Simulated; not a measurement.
Entries from a set of simulations; values are calculated unless marked as measured.

## Simulated STM of Ag(111)-(√3×√3)R30°-Mn, bridge site

The cell holds 13 atoms: 12 Ag and 1 Mn. Its edges and angles: a = 5.009 Å, b = 5.009 Å, c = 26.594 Å, α = 90.0°, β = 90.0°, γ = 60.0°. Vacuum lies along c.

| Property | Result |
| --- | --- |
| method | plane-wave DFT, PBE, built-in PAW; Tersoff-Hamann images (and 1 further level or step) |
| program | unnamed code |
| settings of one run | cutoff 420 eV, 18×18×1 k-mesh, Fermi-Dirac occupations, smearing width 0.05 eV, collinear spin, surface Ag(111)-(√3×√3)R30°-Mn, bridge site, biases (-0.3, -1, -2, 0.3, 1, 2) V, heights (3.5) Å, PAW set soft 2, starting moments on Mn, summing to 3.5 μB |
| cost | 4 runs, 25 min in all on 4 threads of Intel Xeon Platinum 8375C at 2.90GHz (Ice Lake), shared host (the runs of this entry) |
| notes | The run is spin-polarised, with a total moment of 4.81 μB a cell (absolute 5.16). The program’s warnings: xc potential rough in thin density. The in-plane cell was held at the value typed in, not relaxed. Spin-orbit coupling is left out, which matters for the bands of elements this heavy. |
| work function | 3.20 eV |
| filled states, sample bias -0.3 V, setpoint the mean density at 3.5 Å | corrugation 0.66 Å, highest over Mn |
| filled states, sample bias -1 V, setpoint the mean density at 3.5 Å | corrugation 0.66 Å, highest over Mn |
| filled states, sample bias -2 V, setpoint the mean density at 3.5 Å | corrugation 0.62 Å, highest over Mn |
| empty states, sample bias +0.3 V, setpoint the mean density at 3.5 Å | corrugation 0.64 Å, highest over Mn |
| empty states, sample bias +1 V, setpoint the mean density at 3.5 Å | corrugation 0.62 Å, highest over Mn |
| empty states, sample bias +2 V, setpoint the mean density at 3.5 Å | corrugation 0.62 Å, highest over Mn |

The bright spots lie over Mn in the filled states and over Mn in the empty states, with corrugations from 0.62 to 0.66 Å. Between 3 and 5 Å the density falls as exp(−2κz) with κ from 0.71 to 1.04 Å⁻¹, so the current drops by a factor of 4.2 to 7.9 per ångström.

[Hosts, paths, dates, database ids (printed as entryN), source tags and the programs' standing remarks are cut or masked in the printed files.]
